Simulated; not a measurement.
# A GaN well between AlN barriers: predicting the first resolved resonance of electrons

How it was computed: unnamed code, plane waves with PAW datasets, r2SCAN. Leads and well are GaN (zinc blende 001), and the two barriers 6 planes of AlN (zinc blende 001) each, on a net of side 3.111 Å with joins as laid. T(E) is solved on steps of 12.5 meV at the wavevector of the lead's conduction edge. E₁ is the first peak that stands 70 % over the least T within 0.2 eV on each side, counted from the lead's edge (half a step before its first open grid energy); L is the number of planes times their mean spacing in the bulk crystal.

The runs shown:

```
planes in the well  L (Å)  E₁ (eV)  height of the peak
                10   11.5    0.444                0.93
                26   29.9    0.131                0.61
```

Q: A further well has 20 planes, L = 23.0 Å. Take E₁ = A / (L + δ)², the law of a box with a free offset δ in its width, fit A and δ, and predict E₁.

**Worked fit.** Take u = 1/√E₁: 1.501 and 2.763 eV^−½. The line through the two points has the slope (2.763 − 1.501) / (29.9 − 11.5) = 0.0686 and reaches u = 0 at L = −10.4 Å, so δ = 10.4 Å. At L = 23.0 Å, u = 0.0686 × (23.0 + 10.4) = 2.290, and E₁ = 1/u² = 0.191 eV.

Check: The run gave E₁ = 0.181 eV, so the prediction misses by +10 meV, about a grid step or less. With A = π²ħ²/2m = 37.6 eV Å² / m, the slope means m = 37.6 × 0.0686² = 0.18 mₑ along the normal. δ stands for the tails in finite walls, phase shifts and any departure from a parabola together.

**Limits.** Semilocal functionals make gaps too small, often by an eV or more, which enters masses and offsets. Heights are maxima on the energy grid, and narrower levels, such as those of heavy bands, can be missed. No spin-orbit coupling. Series are chosen for lead steps under 40 meV (30 for wells), a barrier that blocks and a steady trend in the rows shown; the data set holds 516 series of this kind, and not all pass.

Wall times in the study that this comes from, which may hold more runs than are used here (r2SCAN, cutoff 500 eV), all on 4 threads of Arm Neoverse V2, shared host:

| run | formula | atoms | k-mesh | wall time |
| --- | --- | --- | --- | --- |
| cell relaxation | AlN | 4 | 8×8×6 | 5 s |
| SCF and bands | AlN | 4 | 8×8×6 | 4.3 s |
| cell relaxation | GaN | 4 | 8×8×6 | 9 s |
| SCF and bands | GaN | 4 | 8×8×6 | 6.1 s |
| SCF and transmission | Al6Ga13N19 | 38 | 8×8×1 | 2.8 min |
| SCF, transmission and DOS | Al6Ga13N19 | 38 | 8×8×1 | 3.1 min |
| SCF and transmission | AlGa3N4 | 48 | 8×8×1 | 3.9 min |
| SCF and transmission | Al2Ga7N9 | 54 | 8×8×1 | 8.4 min |

[Logs are printed without paths, hosts, clocks, repeated set-up lines and the standing remarks that a program may print on its own settings, such as how far it seeks lower states.]
